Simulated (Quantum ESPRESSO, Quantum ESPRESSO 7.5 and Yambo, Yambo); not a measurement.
**Quasiparticle gap of SnS2 (1T monolayer) in Yambo**

Wanted: ground state, empty states, screening and self-energy for SnS2 (1T monolayer).

Calculated with Quantum ESPRESSO 7.5 and Yambo 5.3.0; PBE and many-body steps on it, plane waves.

### 1. Set-up

The cell holds 3 atoms: 1 Sn and 2 S. Cell: a = 3.705 Å, b = 3.705 Å, c = 15.000 Å, α = 90.0°, β = 90.0°, γ = 120.0°. Vacuum lies along c.

The structure was relaxed with PBE. The runs that relaxed it are not among those shown.

### 2. Ground state

This step: Quantum ESPRESSO 7.5; DFT, PBE, plane waves, norm-conserving pseudopotentials.

The ground-state density comes first.

Input file pw.in:

```
&control
  calculation = 'scf'
  prefix = 'x'
  outdir = 'o'
  pseudo_dir = 'pseudo'
/
&system
  ibrav = 0
  nat = 3
  ntyp = 2
  ecutwfc = 64.0
  nbnd = 18
  force_symmorphic = .true.
/
&electrons
  conv_thr = 1e-10
  electron_maxstep = 80
  mixing_beta = 0.5
/
ATOMIC_SPECIES
  Sn 118.71 Sn.upf
  S 32.06 S.upf
CELL_PARAMETERS angstrom
  3.7050159767 -0.0000000002 0.0000000000
  -1.8525079882 3.2086379573 0.0000000000
  0.0000000000 0.0000000000 15.0000000000
ATOMIC_POSITIONS crystal
  Sn 0.0000000000 0.0000000000 0.5000000000
  S 0.3333333333 0.6666666667 0.5986845022
  S 0.6666666667 0.3333333333 0.4013154978
K_POINTS automatic
  9 9 1 0 0 0
```

Command:

```console
> OMP_NUM_THREADS=1 mpirun -n 4 pw.x -nk 4 -in pw.in > pw.out
```

Log:

```text
Program PWSCF v.7.5 starts

     This program is part of the open-source Quantum ESPRESSO suite
     for quantum simulation of materials; please cite
         "P. Giannozzi et al., J. Phys.:Condens. Matter 21 395502 (2009);
         "P. Giannozzi et al., J. Phys.:Condens. Matter 29 465901 (2017);
         "P. Giannozzi et al., J. Chem. Phys. 152 154105 (2020);
     in publications or presentations arising from this work. More details at
     Message from routine setup:
     using ibrav=0 with symmetry is DISCOURAGED, use correct ibrav instead

     G-vector sticks info

     bravais-lattice index     =            0
     lattice parameter (alat)  =       7.0015  a.u.
     unit-cell volume          =    1203.3686 (a.u.)^3
     number of atoms/cell      =            3
     number of atomic types    =            2
     number of electrons       =        26.00
     number of Kohn-Sham states=           18
     kinetic-energy cutoff     =      64.0000  Ry
     charge density cutoff     =     256.0000  Ry
     scf convergence threshold =      1.0E-10
     mixing beta               =       0.5000
     number of iterations used =            8  plain     mixing
     Exchange-correlation= PBE
                           (   1   4   3   4   0   0   0)

     celldm(1)=   7.001465  celldm(2)=   0.000000  celldm(3)=   0.000000
     celldm(4)=   0.000000  celldm(5)=   0.000000  celldm(6)=   0.000000

     crystal axes: (cart. coord. in units of alat)
               a(1) = (   1.000000  -0.000000   0.000000 )
               a(2) = (  -0.500000   0.866025   0.000000 )
               a(3) = (   0.000000   0.000000   4.048566 )

     reciprocal axes: (cart. coord. in units 2 pi/alat)
               b(1) = (  1.000000  0.577350 -0.000000 )
               b(2) = (  0.000000  1.154701 -0.000000 )
               b(3) = ( -0.000000 -0.000000  0.247001 )
     Pseudo is Norm-conserving + core correction, Zval = 14.0
     Generated using ONCVPSP code by D. R. Hamann
     Using radial grid of 1628 points,  6 beta functions with:
     Pseudo is Norm-conserving + core correction, Zval =  6.0
     Generated using ONCVPSP code by D. R. Hamann
     Using radial grid of 1146 points,  6 beta functions with:
     Sn               14.00   118.71000     Sn( 1.00)
     S                 6.00    32.06000     S ( 1.00)

     12 Sym. Ops., with inversion, found

   Cartesian axes

     site n.     atom                  positions (alat units)
         1        Sn     tau(   1) = (   0.0000000   0.0000000   2.0242828  )
         2        S      tau(   2) = (  -0.0000000   0.5773503   2.4238134  )
         3        S      tau(   3) = (   0.5000000   0.2886751   1.6247521  )

     number of k points=    12
                       cart. coord. in units 2pi/alat
        k(    1) = (   0.0000000   0.0000000   0.0000000), wk =   0.0246914
        k(    2) = (   0.0000000   0.1283001   0.0000000), wk =   0.1481481
        k(    3) = (   0.0000000   0.2566001   0.0000000), wk =   0.1481481
        k(    4) = (   0.0000000   0.3849002   0.0000000), wk =   0.1481481
        k(    5) = (   0.0000000   0.5132002   0.0000000), wk =   0.1481481
        k(    6) = (   0.1111111   0.1924501   0.0000000), wk =   0.1481481
        k(    7) = (   0.1111111   0.3207501   0.0000000), wk =   0.2962963
        k(    8) = (   0.1111111   0.4490502   0.0000000), wk =   0.2962963
        k(    9) = (   0.1111111   0.5773503   0.0000000), wk =   0.1481481
        k(   10) = (   0.2222222   0.3849002   0.0000000), wk =   0.1481481
        k(   11) = (   0.2222222   0.5132002   0.0000000), wk =   0.2962963
        k(   12) = (   0.3333333   0.5773503   0.0000000), wk =   0.0493827

     Dense  grid:    83179 G-vectors     FFT dimensions: (  36,  36, 150)

     Initial potential from superposition of free atoms

     starting charge      25.9984, renormalised to      26.0000
     Starting wfcs are   17 randomized atomic wfcs +    1 random wfcs

     per-process dynamical memory:    62.8 Mb

     Self-consistent Calculation

     iteration #  1     ecut=    64.00 Ry     beta= 0.50

     Threshold (ethr) on eigenvalues was too large:
     Diagonalizing with lowered threshold

     total energy              =    -201.80780259 Ry
     estimated scf accuracy    <       0.13602819 Ry

     iteration #  2     ecut=    64.00 Ry     beta= 0.50

     total energy              =    -201.83576925 Ry
     estimated scf accuracy    <       0.02950080 Ry

     iteration #  3     ecut=    64.00 Ry     beta= 0.50

     total energy              =    -201.84225337 Ry
     estimated scf accuracy    <       0.00320809 Ry

     iteration #  4     ecut=    64.00 Ry     beta= 0.50

     total energy              =    -201.84257917 Ry
     estimated scf accuracy    <       0.00038451 Ry

     iteration #  5     ecut=    64.00 Ry     beta= 0.50

     total energy              =    -201.84260326 Ry
     estimated scf accuracy    <       0.00002172 Ry

     iteration #  6     ecut=    64.00 Ry     beta= 0.50

     total energy              =    -201.84260998 Ry
     estimated scf accuracy    <       0.00000220 Ry

     iteration #  7     ecut=    64.00 Ry     beta= 0.50

     total energy              =    -201.84261035 Ry
     estimated scf accuracy    <       0.00000014 Ry

     iteration #  8     ecut=    64.00 Ry     beta= 0.50

     total energy              =    -201.84261040 Ry
     estimated scf accuracy    <       0.00000002 Ry

     iteration #  9     ecut=    64.00 Ry     beta= 0.50

     total energy              =    -201.84261040 Ry
     estimated scf accuracy    <          8.0E-09 Ry

     iteration # 10     ecut=    64.00 Ry     beta= 0.50

     total energy              =    -201.84261040 Ry
     estimated scf accuracy    <          4.3E-10 Ry

     iteration # 11     ecut=    64.00 Ry     beta= 0.50

     total energy              =    -201.84261040 Ry
     estimated scf accuracy    <          1.0E-10 Ry

     iteration # 12     ecut=    64.00 Ry     beta= 0.50

     End of self-consistent calculation

          k = 0.0000 0.0000 0.0000 ( 10387 PWs)   bands (ev):

   -22.5243 -22.5243 -22.4890 -22.4667 -22.4667 -14.9946 -13.3083  -6.5755
    -2.4915  -2.2234  -2.2234  -1.8697  -1.8697   0.5237   2.0343   3.6264
     3.6264   4.5820

          k = 0.0000 0.1283 0.0000 ( 10371 PWs)   bands (ev):

   -22.5301 -22.5174 -22.4844 -22.4713 -22.4667 -14.8650 -13.2176  -6.6229
    -3.1125  -2.5800  -2.4346  -2.3399  -1.7718   0.9565   2.6184   3.5027
     3.9067   4.8619

          k = 0.0000 0.2566 0.0000 ( 10381 PWs)   bands (ev):

   -22.5476 -22.5029 -22.4838 -22.4688 -22.4644 -14.4904 -12.9859  -6.9156
    -4.4016  -3.1999  -3.1456  -2.3098  -1.7969   0.9011   3.0404   4.2975
     4.4592   5.1522

          k = 0.0000 0.3849 0.0000 ( 10378 PWs)   bands (ev):

     [... further k-points ...]

     highest occupied, lowest unoccupied level (ev):    -1.7718   -0.1522

!    total energy              =    -201.84261040 Ry
     estimated scf accuracy    <          1.5E-11 Ry

     The total energy is the sum of the following terms:
     one-electron contribution =    -565.27202752 Ry
     hartree contribution      =     289.26418190 Ry
     xc contribution           =     -56.81361178 Ry
     ewald contribution        =     130.97884699 Ry

     convergence has been achieved in  12 iterations

     XML data file, charge density, pseudopotentials, collected wavefunctions

=------------------------------------------------------------------------------=
   JOB DONE.
=------------------------------------------------------------------------------=
```

It took 11 s on 4 MPI ranks of Arm Neoverse V2, shared host; peak memory 0.44 GiB.

This step gave:

```yaml
total_energy: -2746.2086 eV
gap: 1.620 eV
k_of_the_valence_top: 0, 0.1111, 0
k_of_the_conduction_bottom: 0, 0.4444, 0
least_direct_gap: 1.838 eV
```

The gap is indirect, with the least direct gap 0.22 eV higher.

### 3. Bands along the symmetry lines

Levels along a band path, at the cheap level, show where the edges lie and whether the meshes to come will hold them.

Input file pw.in:

```
&control
  calculation = 'bands'
  prefix = 'x'
  outdir = 'o'
  pseudo_dir = 'pseudo'
/
&system
  ibrav = 0
  nat = 3
  ntyp = 2
  ecutwfc = 64.0
  nbnd = 19
  force_symmorphic = .true.
/
&electrons
  conv_thr = 1e-9
  electron_maxstep = 80
  diago_full_acc = .true.
  diago_thr_init = 5e-6
/
ATOMIC_SPECIES
  Sn 118.71 Sn.upf
  S 32.06 S.upf
CELL_PARAMETERS angstrom
  3.7050159767 -0.0000000002 0.0000000000
  -1.8525079882 3.2086379573 0.0000000000
  0.0000000000 0.0000000000 15.0000000000
ATOMIC_POSITIONS crystal
  Sn 0.0000000000 0.0000000000 0.5000000000
  S 0.3333333333 0.6666666667 0.5986845022
  S 0.6666666667 0.3333333333 0.4013154978
K_POINTS crystal
  25
  0.00000000 0.00000000 0.00000000 1
  0.06250000 0.00000000 0.00000000 1
  0.12500000 0.00000000 0.00000000 1
  0.18750000 0.00000000 0.00000000 1
  0.25000000 0.00000000 0.00000000 1
  0.31250000 0.00000000 0.00000000 1
  0.37500000 0.00000000 0.00000000 1
  0.43750000 0.00000000 0.00000000 1
  0.50000000 0.00000000 0.00000000 1
  0.47916667 0.04166667 0.00000000 1
  0.45833333 0.08333333 0.00000000 1
  0.43750000 0.12500000 0.00000000 1
  0.41666666 0.16666666 0.00000000 1
  0.39583333 0.20833333 0.00000000 1
  0.37500000 0.25000000 0.00000000 1
  0.35416666 0.29166666 0.00000000 1
  0.33333333 0.33333333 0.00000000 1
  0.29166666 0.29166666 0.00000000 1
  0.25000000 0.25000000 0.00000000 1
  0.20833333 0.20833333 0.00000000 1
  0.16666666 0.16666666 0.00000000 1
  0.12500000 0.12500000 0.00000000 1
  0.08333333 0.08333333 0.00000000 1
  0.04166667 0.04166667 0.00000000 1
  0.00000000 0.00000000 0.00000000 1
```

Log:

```text
[banner, memory and clock lines left out]
Program PWSCF v.7.5 starts

     Atomic positions and unit cell read from directory:
     o/x.save/

     Message from routine setup:
     using ibrav=0 with symmetry is DISCOURAGED, use correct ibrav instead

     G-vector sticks info

     bravais-lattice index     =            0
     lattice parameter (alat)  =       7.0015  a.u.
     unit-cell volume          =    1203.3686 (a.u.)^3
     number of atoms/cell      =            3
     number of atomic types    =            2
     number of electrons       =        26.00
     number of Kohn-Sham states=           19
     kinetic-energy cutoff     =      64.0000  Ry
     charge density cutoff     =     256.0000  Ry
     Exchange-correlation= PBE
                           (   1   4   3   4   0   0   0)

     celldm(1)=   7.001465  celldm(2)=   0.000000  celldm(3)=   0.000000
     celldm(4)=   0.000000  celldm(5)=   0.000000  celldm(6)=   0.000000

     crystal axes: (cart. coord. in units of alat)
               a(1) = (   1.000000  -0.000000   0.000000 )
               a(2) = (  -0.500000   0.866025   0.000000 )
               a(3) = (   0.000000   0.000000   4.048566 )

     reciprocal axes: (cart. coord. in units 2 pi/alat)
               b(1) = (  1.000000  0.577350 -0.000000 )
               b(2) = (  0.000000  1.154701 -0.000000 )
               b(3) = ( -0.000000 -0.000000  0.247001 )
     Pseudo is Norm-conserving + core correction, Zval = 14.0
     Generated using ONCVPSP code by D. R. Hamann
     Using radial grid of 1628 points,  6 beta functions with:
     Pseudo is Norm-conserving + core correction, Zval =  6.0
     Generated using ONCVPSP code by D. R. Hamann
     Using radial grid of 1146 points,  6 beta functions with:
     Sn               14.00   118.71000     Sn( 1.00)
     S                 6.00    32.06000     S ( 1.00)

     12 Sym. Ops., with inversion, found

   Cartesian axes

     site n.     atom                  positions (alat units)
         1        Sn     tau(   1) = (   0.0000000   0.0000000   2.0242828  )
         2        S      tau(   2) = (  -0.0000000   0.5773503   2.4238134  )
         3        S      tau(   3) = (   0.5000000   0.2886751   1.6247521  )

     number of k points=    25
                       cart. coord. in units 2pi/alat
        k(    1) = (   0.0000000   0.0000000   0.0000000), wk =   0.0800000
        k(    2) = (   0.0625000   0.0360844   0.0000000), wk =   0.0800000
        k(    3) = (   0.1250000   0.0721688   0.0000000), wk =   0.0800000
[...]
[... 13 further rows ...]
        k(   24) = (   0.0416667   0.0721688   0.0000000), wk =   0.0800000
        k(   25) = (   0.0000000   0.0000000   0.0000000), wk =   0.0800000

     Dense  grid:    83179 G-vectors     FFT dimensions: (  36,  36, 150)

     The potential is recalculated from file :
     o/x.save/charge-density

     Starting wfcs are   17 randomized atomic wfcs +    2 random wfcs

     Band Structure Calculation

     End of band structure calculation

          k = 0.0000 0.0000 0.0000 ( 10387 PWs)   bands (ev):

   -22.5243 -22.5243 -22.4891 -22.4668 -22.4668 -14.9947 -13.3083  -6.5755
    -2.4915  -2.2234  -2.2234  -1.8697  -1.8697   0.5237   2.0343   3.6264
     3.6264   4.5820   4.9078

          k = 0.0625 0.0361 0.0000 ( 10353 PWs)   bands (ev):

   -22.5261 -22.5220 -22.4876 -22.4682 -22.4667 -14.9534 -13.2789  -6.5877
[...]
3.7211   4.6865   4.9368

          k = 0.1250 0.0722 0.0000 ( 10371 PWs)   bands (ev):

[...]
3.9722   4.9139   5.0399

[...]
k = 0.0417 0.0722 0.0000 ( 10353 PWs)   bands (ev):

[...]
3.7578   4.7177   4.9465

          k = 0.0000 0.0000 0.0000 ( 10387 PWs)   bands (ev):

   -22.5243 -22.5243 -22.4891 -22.4668 -22.4668 -14.9947 -13.3083  -6.5755
    -2.4915  -2.2234  -2.2234  -1.8697  -1.8697   0.5237   2.0343   3.6264
     3.6264   4.5820   4.9078

     XML data file, pseudopotentials, collected wavefunctions
```

Wall time 7.8 s (4 MPI ranks); peak memory 0.33 GiB; 31 s of CPU time.

This step gave:

```
gap                        : 1.556 eV
k of the valence top       : 0.125, 0, 0
k of the conduction bottom : 0.5, 0, 0
least direct gap           : 1.792 eV
```

The gap is 1.556 eV, −0.064 eV from the run before at this level.

Electronic bands along the path, in eV, zero at the top of the highest filled band:

```csv
point,band 10,band 11,band 12,band 13,band 14,band 15,band 16,band 17
Γ,-0.46,-0.46,-0.10,-0.10,2.29,3.80,5.39,5.39
halfway,-1.60,-1.51,-0.51,-0.06,2.52,4.88,6.21,6.34
M,-2.16,-1.90,-0.43,-0.24,1.56,4.80,6.41,6.43
halfway,-2.92,-2.21,-0.65,-0.39,2.29,5.81,6.20,6.68
K,-3.41,-2.99,-0.56,-0.56,2.63,6.18,6.18,7.44
halfway,-2.55,-1.20,-0.74,-0.27,2.80,5.52,5.91,6.33
Γ,-0.46,-0.46,-0.10,-0.10,2.29,3.80,5.39,5.39
```

### 4. Empty states on the mesh, 6×6×1 mesh, 96 bands

The sums over transitions need many empty states on a uniform mesh; this step solves for them.

Input file pw.in:

```
&control
  calculation = 'nscf'
  prefix = 'x'
  outdir = 'o'
  pseudo_dir = 'pseudo'
/
&system
  ibrav = 0
  nat = 3
  ntyp = 2
  ecutwfc = 64.0
  nbnd = 96
  force_symmorphic = .true.
/
&electrons
  conv_thr = 1e-9
  electron_maxstep = 80
  diago_full_acc = .true.
  diago_thr_init = 5e-6
/
ATOMIC_SPECIES
  Sn 118.71 Sn.upf
  S 32.06 S.upf
CELL_PARAMETERS angstrom
  3.7050159767 -0.0000000002 0.0000000000
  -1.8525079882 3.2086379573 0.0000000000
  0.0000000000 0.0000000000 15.0000000000
ATOMIC_POSITIONS crystal
  Sn 0.0000000000 0.0000000000 0.5000000000
  S 0.3333333333 0.6666666667 0.5986845022
  S 0.6666666667 0.3333333333 0.4013154978
K_POINTS automatic
  6 6 1 0 0 0
```

Log:

```text
[banner, memory and clock lines left out]
Program PWSCF v.7.5 starts

     Atomic positions and unit cell read from directory:
     o/x.save/

     Message from routine setup:
     using ibrav=0 with symmetry is DISCOURAGED, use correct ibrav instead

     G-vector sticks info

     bravais-lattice index     =            0
     lattice parameter (alat)  =       7.0015  a.u.
     unit-cell volume          =    1203.3686 (a.u.)^3
     number of atoms/cell      =            3
     number of atomic types    =            2
     number of electrons       =        26.00
     number of Kohn-Sham states=           96
     kinetic-energy cutoff     =      64.0000  Ry
     charge density cutoff     =     256.0000  Ry
     Exchange-correlation= PBE
                           (   1   4   3   4   0   0   0)

     celldm(1)=   7.001465  celldm(2)=   0.000000  celldm(3)=   0.000000
     celldm(4)=   0.000000  celldm(5)=   0.000000  celldm(6)=   0.000000

     crystal axes: (cart. coord. in units of alat)
               a(1) = (   1.000000  -0.000000   0.000000 )
               a(2) = (  -0.500000   0.866025   0.000000 )
               a(3) = (   0.000000   0.000000   4.048566 )

     reciprocal axes: (cart. coord. in units 2 pi/alat)
               b(1) = (  1.000000  0.577350 -0.000000 )
               b(2) = (  0.000000  1.154701 -0.000000 )
               b(3) = ( -0.000000 -0.000000  0.247001 )
     Pseudo is Norm-conserving + core correction, Zval = 14.0
     Generated using ONCVPSP code by D. R. Hamann
     Using radial grid of 1628 points,  6 beta functions with:
     Pseudo is Norm-conserving + core correction, Zval =  6.0
     Generated using ONCVPSP code by D. R. Hamann
     Using radial grid of 1146 points,  6 beta functions with:
     Sn               14.00   118.71000     Sn( 1.00)
     S                 6.00    32.06000     S ( 1.00)

     12 Sym. Ops., with inversion, found

   Cartesian axes

     site n.     atom                  positions (alat units)
         1        Sn     tau(   1) = (   0.0000000   0.0000000   2.0242828  )
         2        S      tau(   2) = (  -0.0000000   0.5773503   2.4238134  )
         3        S      tau(   3) = (   0.5000000   0.2886751   1.6247521  )

     number of k points=     7
                       cart. coord. in units 2pi/alat
        k(    1) = (   0.0000000   0.0000000   0.0000000), wk =   0.0555556
        k(    2) = (   0.0000000   0.1924501   0.0000000), wk =   0.3333333
        k(    3) = (   0.0000000   0.3849002   0.0000000), wk =   0.3333333
        k(    4) = (  -0.0000000  -0.5773503   0.0000000), wk =   0.1666667
        k(    5) = (   0.1666667   0.2886751   0.0000000), wk =   0.3333333
        k(    6) = (   0.1666667   0.4811252   0.0000000), wk =   0.6666667
        k(    7) = (   0.3333333   0.5773503   0.0000000), wk =   0.1111111

     Dense  grid:    83179 G-vectors     FFT dimensions: (  36,  36, 150)

     The potential is recalculated from file :
     o/x.save/charge-density

     Starting wfcs are   17 randomized atomic wfcs +   79 random wfcs

     Band Structure Calculation

     End of band structure calculation

          k = 0.0000 0.0000 0.0000 ( 10387 PWs)   bands (ev):

   -22.5243 -22.5243 -22.4891 -22.4668 -22.4668 -14.9947 -13.3083  -6.5755
    -2.4915  -2.2234  -2.2234  -1.8697  -1.8697   0.5237   2.0343   3.6264
     3.6264   4.5820   4.9078   6.3607   7.6146   7.6146   7.7836   8.2246
[...]
k = 0.0000 0.1925 0.0000 ( 10387 PWs)   bands (ev):

[...]
k = 0.0000 0.3849 0.0000 ( 10378 PWs)   bands (ev):

[...]
30.0855  30.2515  30.5097  30.5652  30.9944  31.1983  31.6637  31.9605
    32.0134  32.3645  33.0092  33.3320  33.4810  33.5442  33.5729  34.0510

          k =-0.0000-0.5774 0.0000 ( 10420 PWs)   bands (ev):

     [... further k-points ...]

     highest occupied, lowest unoccupied level (ev):    -1.7653   -0.2100

     XML data file, pseudopotentials, collected wavefunctions
```

Elapsed: 17 s, on 4 MPI ranks; peak memory 0.62 GiB; 69 s of CPU time.

Numbers from this step:

| Quantity | Value |
| --- | --- |
| gap | 1.555 eV |
| k of the valence top | 0, 0.1667, 0 |
| k of the conduction bottom | 0, -0.5, 0 |
| least direct gap | 1.792 eV |
| k points computed | 7 |
| lowest point of the top converged band, above the valence top | 34.86 eV |

On this mesh the gap is 1.555 eV.

[end of part 1 of 2]

[Paths, hosts, dates, memory and timing lines, banners, echoed tables and standing remarks are left out of the program output.]

[Logs are printed without paths, hosts, clocks, repeated set-up lines and the standing remarks that a program may print on its own settings, such as how far it seeks lower states.]

[Runs of the session that timed out or met a known fault of the program may be left out.]

[Hosts, paths, dates, database ids (printed as entryN), source tags and the programs' standing remarks are cut or masked in the printed files.]
